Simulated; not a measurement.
# Simulated STM of Cu(100)-(2x1)-Ge surface alloy, part 2 of 3

Aim: Tersoff-Hamann images and vacuum spectra of Cu(100)-(2x1)-Ge surface alloy.

Plane-wave DFT, PBE, built-in PAW (the session's first sound run).

So far, work function, upper face (eV): step 2 (relaxation) 4.42.

## (3) Band densities for the images

This step: plane-wave DFT, PBE, built-in PAW; Tersoff-Hamann images.

In the Tersoff-Hamann model the current follows the density of the states between the Fermi level and the bias, at the tip's place. That density is a faint tail, so the mesh is dense, empty bands are added and converged tightly, and narrow windows give the spectrum.

input.yaml

```yaml
crystal:
  lattice:
    - [5.1053109602, 0.0, 0.0]
    - [0.0, 2.5526554801, 0.0]
    - [0.0, 0.0, 22.715]
  atoms:
    - { symbol: Cu, position: [0.25, 0.5, 0.3742020691] }
    - { symbol: Cu, position: [0.75, 0.5, 0.3742020691] }
    - { symbol: Cu, position: [0.0, 0.0, 0.4536649791] }
    - { symbol: Cu, position: [0.5, 0.0, 0.4536649791] }
    - { symbol: Cu, position: [0.2520296676, 0.5, 0.5345355499] }
    - { symbol: Cu, position: [0.7479703324, 0.5, 0.5345355499] }
    - { symbol: Cu, position: [0.0, 0.0, 0.613028413] }
    - { symbol: Ge, position: [0.5, 0.0, 0.6247043637] }
kpoints:
  mp_grid: { grid: [12, 24, 1] }
hamiltonian:
  xc: pbe
scf:
  occupations: { method: fermi_dirac, width: 0.05 }
  convergence: { dr2_threshold: 1.0e-09 }
  n_extra_bands: 18
efield:
  axis: 3
  dipole_correction: true
  ramp_position: 0.97
  ramp_width: 0.06
output:
  band_densities:
    - { e_range: [-0.05, 0] }
    - { e_range: [-0.4, 0] }
    - { e_range: [-1.2, 0] }
    - { e_range: [0, 0.05] }
    - { e_range: [0, 0.4] }
    - { e_range: [0, 1.2] }
    - { e_range: [-2.0, -1.8] }
    - { e_range: [-1.8, -1.6] }
    - { e_range: [-1.6, -1.4] }
    - { e_range: [-1.4, -1.2] }
    - { e_range: [-1.2, -1.0] }
    - { e_range: [-1.0, -0.8] }
    - { e_range: [-0.8, -0.6] }
    - { e_range: [-0.6, -0.4] }
    - { e_range: [-0.4, -0.2] }
    - { e_range: [-0.2, 0.0] }
    - { e_range: [0.0, 0.2] }
    - { e_range: [0.2, 0.4] }
    - { e_range: [0.4, 0.6] }
    - { e_range: [0.6, 0.8] }
    - { e_range: [0.8, 1.0] }
    - { e_range: [1.0, 1.2] }
    - { e_range: [1.2, 1.4] }
    - { e_range: [1.4, 1.6] }
    - { e_range: [1.6, 1.8] }
    - { e_range: [1.8, 2.0] }
  band_residual_tolerance: 0.0001
  dos: { projected: true, e_range: [-5, 4] }
  write_potential: true
  write_density: true
  volumetric_format: npy
```

Command:

```bash
$ dft run input.yaml --threads 4 --pin off --max-ram 6144MiB --backend cpu --events-out ev --progress --plain --runs-dir out
```

Numbers of over 12 decimals in the logs are rounded to 6 here.

Log:

```text
[...]
Crystal: 8 atoms, lattice volume = 296.024 Å³
Basis set: ecut = 420 eV, 5803 PW (Γ)
Bands: 92, of which v1, the nominal top of the filled ones, is band 74 counted from 1 (73 counted from 0)
Symmetry: 4 space group operations
[...]
k-points: 91 of 288
[...]
SCF iter   1: F=—  HF=-50669.137048 eV  |F-HF|=—  |Δ(HF+E_count)|=         —  Δρ=2.15e-3  dr2=4.13e-2  ethr=1.77e-3  p=0.014 e·Å  D=8.61e-3 V/Å  ΔV_dip=-0.20 eV  dr2_dipole=4.06e-3  V_vac-E_F(+/−)=4.27/4.47 eV  ⟨swp⟩=7.9  Hψ=36341  notcnv=0  defer=458
[...]
SCF iter  12: F=-50669.146610 eV  HF=-50669.146610 eV  |F-HF|=4.37e-10  |Δ(HF+E_count)|=   1.10e-8  Δρ=3.11e-7  dr2=4.92e-10  ethr=1.00e-12  p=0.006 e·Å  D=3.69e-3 V/Å  ΔV_dip=-0.08 eV  dr2_dipole=5.00e-11  V_vac-E_F(+/−)=4.42/4.50 eV  ⟨swp⟩=16.9  Hψ=43755  notcnv=0
SCF 1 converged in 12 iterations: F = -50669.146610 eV  dr2 = 4.92e-10
[...]
SCF converged after 12 iterations
Free energy (F): -50669.146610 eV
[...]
Internal energy: -50669.125650 eV  (E = F + TS)
E sigma→0 (E₀):  -50669.136130 eV
Entropy (-TS):   -0.020960 eV (-2.620 meV/atom)
Fermi energy:    2.494908 eV
Dipole field:    D = 0.003693 V/Å  (p = 0.006042 e·Å, saw-weighted, corrected)
Work function:   Φ+ = 4.4208 eV   Φ− = 4.5047 eV
[...]
--- Band table (eV; the first three rows and the last of 91) ---
  k-point 0: bands = [... 70 lower, 0.9861, 1.0331, 1.0624, 1.0689, 2.1893, 2.4772, 2.8205, 3.4473, ... 14 higher]
  k-point 1: bands = [... 70 lower, 0.9772, 1.0619, 1.0922, 1.1443, 2.2333, 2.5402, 2.9050, 3.5041, ... 14 higher]
  k-point 2: bands = [... 70 lower, 1.0085, 1.0475, 1.1516, 1.3013, 2.3608, 2.7157, 3.1337, 3.6741, ... 14 higher]
  k-point 90: bands = [... 70 lower, 2.7544, 2.8341, 3.3744, 3.3878, 3.7387, 4.0875, 4.4599, 5.3809, ... 14 higher]
--- Band densities, each state counted as filled ---
  window                                       electrons  max residual (eV)  cut levels
  e_range: [-0.05, 0]                           0.097222             4.2e-6           0
  e_range: [-0.4, 0]                            1.048611             4.2e-6           0
  e_range: [-1.2, 0]                            3.868056             4.2e-6           0
  e_range: [0, 0.05]                            0.125000             5.8e-6           0
  e_range: [0, 0.4]                             0.868056             1.9e-5           0
  e_range: [0, 1.2]                             3.236111             4.8e-5           0
  e_range: [-2, -1.8]                           5.756944             2.6e-6           0
  e_range: [-1.8, -1.6]                         5.618056             2.8e-6           0
  e_range: [-1.6, -1.4]                         4.590278             2.9e-6           0
  e_range: [-1.4, -1.2]                         1.083333             2.6e-6           0
  e_range: [-1.2, -1]                           0.951389             2.2e-6           0
  e_range: [-1, -0.8]                           0.527778             2.8e-6           0
  e_range: [-0.8, -0.6]                         0.666667             2.9e-6           0
  e_range: [-0.6, -0.4]                         0.673611             2.9e-6           0
  e_range: [-0.4, -0.2]                         0.576389             3.0e-6           0
  e_range: [-0.2, 0]                            0.472222             4.2e-6           0
  e_range: [0, 0.2]                             0.527778             1.9e-5           0
  e_range: [0.2, 0.4]                           0.340278             1.8e-5           0
  e_range: [0.4, 0.6]                           0.631944             4.8e-5           0
  e_range: [0.6, 0.8]                           0.513889             2.5e-5           0
  e_range: [0.8, 1]                             0.611111             4.5e-5           0
  e_range: [1, 1.2]                             0.611111             1.5e-5           0
  e_range: [1.2, 1.4]                           0.493056             1.6e-5           0
  e_range: [1.4, 1.6]                           0.576389             4.8e-5           0
  e_range: [1.6, 1.8]                           0.618056             1.2e-5           0
  e_range: [1.8, 2]                             0.465278             4.7e-5           0
```

The job ended after 1.7 min (4 threads of AMD EPYC 7B13 (Zen 3), shared host; peak memory 2.7 GiB).

This step gave:

```
energy at zero smearing        : -50669.1361 eV
work function, lower face      : 4.505 eV
dipole along the normal        : 0.006042 e·Å
decay constant at -0.05 V      : 1.195 Å⁻¹
decay constant at -0.4 V       : 1.223 Å⁻¹
decay constant at -1.2 V       : 1.235 Å⁻¹
decay constant at +0.05 V      : 1.213 Å⁻¹
decay constant at +0.4 V       : 1.198 Å⁻¹
decay constant at +1.2 V       : 1.041 Å⁻¹
step between the vacuum levels : -0.08388 eV
```

Tip height over the top atom over a1 and a2. Constant current at the density 5.983e-07 e/Å^3, sample bias +0.4 V.

Ten even steps from '_' (4.88 Å) to '@' (5.10 Å):
```
____..--==**##@@@@@@@@@@##**==--..__
____..--==**##%%@@@@@@%%##**==--..__
____..--==**##%%@@@@@@%%##**==--..__
____..--==**##%%@@@@@@%%##**==--..__
____..::==**##%%@@@@@@%%##**==::..__
____..::==++##%%@@@@@@%%##++==::..__
____..::==++##%%@@@@@@%%##++==::..__
____..::==++##%%@@@@@@%%##++==::..__
____..::==++##%%@@@@@@%%##++==::..__
____..::==++##%%@@@@@@%%##++==::..__
____..::==++##%%@@@@@@%%##++==::..__
____..::==++##%%@@@@@@%%##++==::..__
____..::==**##%%@@@@@@%%##**==::..__
____..--==**##%%@@@@@@%%##**==--..__
____..--==**##%%@@@@@@%%##**==--..__
____..--==**##%%@@@@@@%%##**==--..__
____..--==**##@@@@@@@@@@##**==--..__
____..--==**##@@@@@@@@@@##**==--..__
```
Columns: a1 from 0 to 0.944; rows upwards: a2 from 0 to 0.944.

Tip height over the top atom over a1 and a2. Constant current at the density 4.392e-04 e/Å^3, sample bias +1.2 V.

Values in Å, 12 rows by 16 columns, each cell a mean:
```
3.03 3.02 3.01 3.00 3.00 3.02 3.05 3.07 3.08 3.07 3.04 3.02 3.00 3.00 3.01 3.02
3.02 3.01 3.00 2.99 2.99 3.01 3.04 3.06 3.07 3.06 3.03 3.01 2.99 2.99 3.00 3.01
3.01 3.00 2.99 2.97 2.97 2.99 3.01 3.04 3.04 3.03 3.01 2.99 2.97 2.98 2.99 3.00
3.00 2.99 2.98 2.96 2.96 2.97 2.99 3.02 3.02 3.01 2.99 2.97 2.96 2.96 2.98 3.00
2.99 2.99 2.97 2.95 2.94 2.95 2.97 2.99 3.00 2.99 2.97 2.95 2.94 2.95 2.97 2.99
2.99 2.98 2.96 2.94 2.93 2.94 2.96 2.98 2.99 2.98 2.96 2.94 2.93 2.94 2.96 2.98
2.99 2.98 2.96 2.95 2.94 2.95 2.97 2.99 3.00 2.99 2.97 2.95 2.94 2.95 2.97 2.99
3.00 2.99 2.97 2.95 2.95 2.96 2.98 3.01 3.01 3.00 2.98 2.96 2.95 2.96 2.97 2.99
3.01 3.00 2.99 2.97 2.97 2.98 3.01 3.03 3.04 3.03 3.01 2.98 2.97 2.97 2.99 3.00
3.02 3.01 3.00 2.98 2.99 3.00 3.03 3.05 3.06 3.05 3.03 3.00 2.98 2.98 3.00 3.01
3.02 3.02 3.01 3.00 3.00 3.02 3.05 3.07 3.08 3.07 3.04 3.02 3.00 3.00 3.01 3.02
3.03 3.02 3.01 3.00 3.00 3.02 3.05 3.07 3.08 3.07 3.05 3.02 3.00 3.00 3.01 3.02
```
Columns: a1 from 0 to 0.944; rows upwards: a2 from 0 to 0.944.

Tip height over the top atom over a1 and a2. Constant current at the density 3.757e-06 e/Å^3, sample bias -0.05 V.

Ten even steps from '0' (2.59 Å) to '9' (3.13 Å):
```
999998877777889999
999988877777888999
999888776667788899
999887666566678899
988876654445667888
888776543334567788
888765432123456788
887765321012356778
887764320002346778
887765321012356778
888765432123456788
888776543334567788
988876654445667888
999887666566678899
999888776667788899
999988877777888999
999998877777889999
999998887778889999
```
Columns: a1 from 0 to 0.944; rows upwards: a2 from 0 to 0.944.

Tip height over the top atom over a1 and a2. Constant current at the density 7.967e-05 e/Å^3, sample bias -0.4 V.

Values in Å, 12 rows by 16 columns, each cell a mean:
```
2.80 2.81 2.86 2.93 3.01 3.09 3.15 3.19 3.20 3.18 3.14 3.08 3.00 2.92 2.85 2.81
2.79 2.80 2.85 2.92 3.00 3.08 3.14 3.18 3.19 3.17 3.13 3.07 2.99 2.91 2.84 2.80
2.76 2.78 2.83 2.90 2.98 3.06 3.12 3.16 3.18 3.16 3.12 3.05 2.97 2.89 2.82 2.78
2.74 2.76 2.81 2.88 2.96 3.04 3.11 3.15 3.16 3.14 3.10 3.03 2.95 2.87 2.80 2.76
2.73 2.74 2.79 2.86 2.94 3.02 3.09 3.13 3.14 3.13 3.08 3.02 2.93 2.85 2.78 2.74
2.72 2.73 2.78 2.85 2.93 3.02 3.08 3.12 3.14 3.12 3.08 3.01 2.93 2.84 2.77 2.73
2.72 2.74 2.78 2.85 2.94 3.02 3.09 3.13 3.14 3.12 3.08 3.01 2.93 2.85 2.78 2.74
2.74 2.75 2.80 2.87 2.95 3.03 3.10 3.14 3.15 3.14 3.09 3.02 2.94 2.86 2.79 2.75
2.76 2.78 2.82 2.89 2.97 3.05 3.12 3.16 3.17 3.15 3.11 3.05 2.96 2.88 2.82 2.77
2.78 2.79 2.84 2.91 2.99 3.07 3.13 3.17 3.19 3.17 3.13 3.06 2.98 2.90 2.83 2.79
2.79 2.81 2.86 2.92 3.01 3.08 3.15 3.19 3.20 3.18 3.14 3.08 3.00 2.92 2.85 2.81
2.80 2.82 2.86 2.93 3.01 3.09 3.15 3.19 3.20 3.19 3.14 3.08 3.00 2.92 2.86 2.81
```
Columns: a1 from 0 to 0.944; rows upwards: a2 from 0 to 0.944.

Density over a1 and a2. Constant height 5 Å over the top atom, sample bias -1.2 V.

Ten even steps from '0' (1.25 × 1e-6 e/Å³) to '9' (1.99 × 1e-6 e/Å³):
```
001245789998754210
001235789998753210
001235789998753210
001235789998753210
001235689998653210
001235689998653210
000235689998653200
000235689998653200
000235688988653200
000235689998653200
000235689998653200
001235689998653210
001235689998653210
001235789998753210
001235789998753210
001235789998753210
001245789998754210
001245789998754210
```
Columns: a1 from 0 to 0.944; rows upwards: a2 from 0 to 0.944.

Local density of states 4 A over the top atom against energy, zero at the Fermi level; values in e/(Å³ eV):

```csv
energy (eV),mean over the cell,over Ge (atom 8),over Cu (atom 7)
-1.90,7.0e-6,6.6e-6,8.1e-6
-1.70,6.3e-6,8.4e-6,5.1e-6
-1.50,8.9e-6,1.1e-5,7.1e-6
-1.30,1.1e-5,1.3e-5,9.0e-6
-1.10,1.2e-5,1.6e-5,9.2e-6
-0.90,1.2e-5,1.6e-5,8.5e-6
-0.70,1.7e-5,1.8e-5,1.7e-5
-0.50,2.1e-5,2.9e-5,1.5e-5
-0.30,2.3e-5,3.6e-5,1.4e-5
-0.10,1.2e-5,1.6e-5,9.8e-6
-0.03,6.8e-6,6.4e-6,8.5e-6
0.03,1.9e-5,3.2e-5,7.7e-6
0.10,2.4e-5,3.7e-5,1.5e-5
0.30,9.2e-6,1.0e-5,8.8e-6
0.50,4.2e-5,5.0e-5,3.9e-5
0.70,2.6e-5,2.6e-5,2.9e-5
0.90,6.5e-5,6.7e-5,6.8e-5
1.10,1.1e-4,9.2e-5,1.3e-4
1.30,7.6e-5,7.1e-5,8.6e-5
1.50,1.1e-4,9.6e-5,1.3e-4
1.70,1.4e-4,8.8e-5,1.9e-4
1.90,1.4e-4,1.2e-4,1.7e-4
```

States from 0 to 1.2 eV. The planar mean of the window's density by height over the top atom:

```csv
height over the top atom (Å),planar mean of the window's density (e/Å³)
1.50,0.00919
1.75,0.00566
2.00,0.00342
2.25,0.00205
2.50,0.00123
2.75,7.4e-4
3.00,4.4e-4
3.25,2.6e-4
3.50,1.6e-4
3.75,9.3e-5
4.00,5.5e-5
4.25,3.3e-5
4.50,1.9e-5
4.75,1.2e-5
5.00,6.9e-6
5.25,4.1e-6
5.50,2.4e-6
5.75,1.5e-6
6.00,8.8e-7
6.25,5.3e-7
6.50,3.2e-7
6.75,2.0e-7
7.00,1.2e-7
```

Projected DOS per atom over height of the atomic layer and energy from the Fermi level. Layers: Cu2 Cu2 Cu2 CuGe from below.

Ten even steps from '_' (0.07 states/eV) to '@' (5.36 states/eV), each cell a mean:
```
________
________
________
________
________
________
________
________
________
________
________
________
..______
@@++::..
@@##**--
%%++**++
++**##++
--++**--
::====::
..++==..
..----..
__....__
```
Columns: height of the atomic layer (Å) from 8.5 to 14.1; rows upwards: energy from the Fermi level (eV) from -4.97 to 3.92.

Band density in the ca plane at fractional y = 0.000, with atoms of Cu and Ge within 0.2 Å of it.

Values in units of 1e-3 Å⁻³, 8 rows by 16 columns, each cell a mean:
```
0.0 0.3 0.8 0.8 4.1 0.2 0.3 1.7 3.3 0.5 0.1 0.0 0.0 0.0 0.0 0.0
0.0 0.3 0.9 0.8 0.8 0.6 0.6 0.7 1.2 0.5 0.1 0.0 0.0 0.0 0.0 0.0
0.0 0.3 0.9 0.8 1.0 0.5 0.6 1.0 1.5 0.5 0.0 0.0 0.0 0.0 0.0 0.0
0.0 0.3 0.8 0.7 8.4 0.3 0.4 0.6 0.8 0.6 0.1 0.0 0.0 0.0 0.0 0.0
0.0 0.3 0.8 0.7 4.6 0.4 0.4 0.8 1.0 0.6 0.1 0.0 0.0 0.0 0.0 0.0
0.0 0.3 0.9 0.8 0.8 0.6 0.6 0.9 1.5 0.5 0.0 0.0 0.0 0.0 0.0 0.0
0.0 0.3 0.9 0.8 1.0 0.5 0.5 0.7 1.2 0.4 0.1 0.0 0.0 0.0 0.0 0.0
0.0 0.3 0.8 0.7 7.4 0.2 0.2 2.6 5.0 0.5 0.1 0.0 0.0 0.0 0.0 0.0
```
Columns run along c (16.0 Å, from fractional 0.27 to 0.97 of the cell), rows up along a (5.1 Å). Atoms in or near the plane, at fractional coordinates: Cu at (0.45, 0.00), Cu at (0.45, 0.50), Cu at (0.61, 0.00), Ge at (0.62, 0.50).

Band density in the ca plane at fractional y = 0.000, with atoms of Cu and Ge within 0.2 Å of it.

Values in units of 1e-2 Å⁻³, 8 rows by 16 columns, each cell a mean:
```
0.0 0.2 0.5 0.6 4.5 0.6 0.4 2.3 3.8 0.3 0.0 0.0 0.0 0.0 0.0 0.0
0.1 0.3 0.6 0.5 0.6 0.6 0.5 0.6 0.9 0.4 0.1 0.0 0.0 0.0 0.0 0.0
0.1 0.4 0.6 0.5 0.7 0.5 0.5 1.0 1.5 0.8 0.1 0.0 0.0 0.0 0.0 0.0
0.1 0.3 0.5 0.8 9.6 0.8 0.5 1.1 1.1 1.4 0.2 0.0 0.0 0.0 0.0 0.0
0.1 0.3 0.6 0.7 5.0 0.7 0.5 1.1 1.2 1.3 0.1 0.0 0.0 0.0 0.0 0.0
0.1 0.4 0.6 0.5 0.5 0.5 0.5 0.8 1.3 0.6 0.1 0.0 0.0 0.0 0.0 0.0
0.1 0.3 0.6 0.5 0.7 0.6 0.5 0.7 0.9 0.4 0.1 0.0 0.0 0.0 0.0 0.0
0.0 0.2 0.5 0.7 8.5 0.7 0.4 3.8 6.5 0.4 0.0 0.0 0.0 0.0 0.0 0.0
```
Columns run along c (16.0 Å, from fractional 0.27 to 0.97 of the cell), rows up along a (5.1 Å). Atoms in or near the plane, at fractional coordinates: Cu at (0.45, 0.00), Cu at (0.45, 0.50), Cu at (0.61, 0.00), Ge at (0.62, 0.50).

Band density in the ca plane at fractional y = 0.000, with atoms of Cu and Ge within 0.2 Å of it.

Ten steps, logarithmic in the rise over the least value, from '0' (0.00 × 1e-1 Å⁻³) to '9' (9.06 × 1e-1 Å⁻³), each cell a mean:
```
00011122123785222111478532100000000000000000
00011222212443222222344322100000000000000000
00011222211222222222222222100000000000000000
00012222211112222222233332110000000000000000
00011222212332222222333443210000000000000000
00011222123665222222333344310000000000000000
00011122124997321123332144310000000000000000
00011222124886321222332244310000000000000000
00011222212443222222333443210000000000000000
00011222211222222222233333210000000000000000
00012222211122222222223322100000000000000000
00011222212232222222233322100000000000000000
00011222213664222211367532100000000000000000
00011122124896322111489632100000000000000000
```
Columns run along c (16.0 Å, from fractional 0.27 to 0.97 of the cell), rows up along a (5.1 Å). Atoms in or near the plane, at fractional coordinates: Cu at (0.45, 0.00), Cu at (0.45, 0.50), Cu at (0.61, 0.00), Ge at (0.62, 0.50).

By hand: a state at energy E under a flat barrier decays with κ = 0.512 √(barrier in eV) Å⁻¹. For the window at +0.05 V the mean barrier is 4.42 − (+0.03) = 4.40 eV, so κ = 1.07 Å⁻¹ for states at the zone centre; the fit gives 1.21 Å⁻¹. It is larger, as for states with momentum along the surface, which decay faster.

Over the biases and setpoints the corrugation runs from 0.041 to 0.91 Å.

## (4) Varying the input

A run with a changed input: it repeats the earlier run that gave the images with kpoints.mp_grid.grid from [12, 24, 1] to [3, 6, 1]; its output block differs too.

input.yaml, the sections that differ from step 3:

```yaml
kpoints:
  mp_grid: { grid: [3, 6, 1] }
output:
  band_densities: [{ e_range: [-0.4, 0] }, { e_range: [0, 0.4] }]
  write_potential: true
  write_density: true
  volumetric_format: npy
# crystal, hamiltonian, scf, efield: as in step 3
```

Log:

```text
[...]
Crystal: 8 atoms, lattice volume = 296.024 Å³
Basis set: ecut = 420 eV, 5803 PW (Γ)
Bands: 92, of which v1, the nominal top of the filled ones, is band 74 counted from 1 (73 counted from 0)
Symmetry: 4 space group operations
[...]
k-points: 8 of 18
[...]
SCF iter   1: F=—  HF=-50668.955723 eV  |F-HF|=—  |Δ(HF+E_count)|=         —  Δρ=3.45e-3  dr2=3.17e-1  ethr=1.77e-3  p=0.014 e·Å  D=8.61e-3 V/Å  ΔV_dip=-0.20 eV  dr2_dipole=9.85e-2  V_vac-E_F(+/−)=4.18/4.38 eV  ⟨swp⟩=8.6  Hψ=3295  notcnv=0  defer=37
[...]
SCF iter  14: F=-50668.948976 eV  HF=-50668.948976 eV  |F-HF|=1.92e-9  |Δ(HF+E_count)|=   8.27e-9  Δρ=5.59e-7  dr2=9.34e-10  ethr=1.00e-12  p=0.007 e·Å  D=4.07e-3 V/Å  ΔV_dip=-0.09 eV  dr2_dipole=1.93e-10  V_vac-E_F(+/−)=4.42/4.51 eV  ⟨swp⟩=14.9  Hψ=2982  notcnv=0
SCF 1 converged in 14 iterations: F = -50668.948976 eV  dr2 = 9.34e-10
[...]
SCF converged after 14 iterations
Free energy (F): -50668.948976 eV
[...]
Internal energy: -50668.909313 eV  (E = F + TS)
E sigma→0 (E₀):  -50668.929144 eV
Entropy (-TS):   -0.039663 eV (-4.958 meV/atom)
Fermi energy:    2.523569 eV
Dipole field:    D = 0.004086 V/Å  (p = 0.006684 e·Å, saw-weighted, corrected)
Work function:   Φ+ = 4.4171 eV   Φ− = 4.5099 eV
[...]
--- Band table (eV; the first three rows and the last of 8) ---
  k-point 0: bands = [... 70 lower, 0.9578, 0.9883, 1.0087, 1.0388, 2.1527, 2.4789, 2.8132, 3.3858, ... 14 higher]
  k-point 1: bands = [... 70 lower, 1.0055, 1.2918, 1.4819, 1.5757, 2.7908, 3.2608, 3.8459, 4.2875, ... 14 higher]
  k-point 2: bands = [... 70 lower, 1.0562, 2.2343, 2.5217, 2.7413, 3.3059, 4.3294, 4.7036, 5.8917, ... 14 higher]
  k-point 7: bands = [... 70 lower, 2.5096, 2.7353, 3.1456, 3.2203, 3.5355, 4.3557, 4.6793, 5.9461, ... 14 higher]
--- Band densities, each state counted as filled ---
  window                                       electrons  max residual (eV)  cut levels
  e_range: [-0.4, 0]                            2.000000             4.4e-6           0
  e_range: [0, 0.4]                             1.222222             4.2e-5           0
```

Run time: 8.7 s. Hardware: 4 threads; peak memory 0.93 GiB.

```csv
quantity,this run,earlier run,difference
"work function, upper face (eV)",4.417,4.421,-0.0037
"work function, lower face (eV)",4.510,4.505,0.0052
dipole along the normal (e·Å),0.006684,0.006042,6.4e-4
decay constant at -0.4 V (Å⁻¹),1.197,1.223,-0.025
"corrugation at -0.4 V, setpoint from 3 Å (Å)",0.2043,0.4891,-0.28
decay constant at +0.4 V (Å⁻¹),1.176,1.198,-0.022
"corrugation at +0.4 V, setpoint from 3 Å (Å)",0.7492,0.4740,0.28
```

What moves beyond 0.01 in its unit (for the dipole 0.5 % and 5e-5 e·Å, for corrugations under 0.1 Å a tenth of their size): corrugation at -0.4 V, setpoint from 3 Å (-0.285 Å), corrugation at +0.4 V, setpoint from 3 Å (+0.275 Å), dipole along the normal (+0.000642 e·Å), decay constant at -0.4 V (-0.0252 Å⁻¹) and decay constant at +0.4 V (-0.0216 Å⁻¹).

The change shows in the results, which are not taken further.

(Continued in part 3 of 3.)

[Logs are printed without paths, hosts, clocks, repeated set-up lines and the standing remarks that a program may print on its own settings, such as how far it seeks lower states.]

[Hosts, paths, dates, database ids (printed as entryN), source tags and the programs' standing remarks are cut or masked in the printed files.]
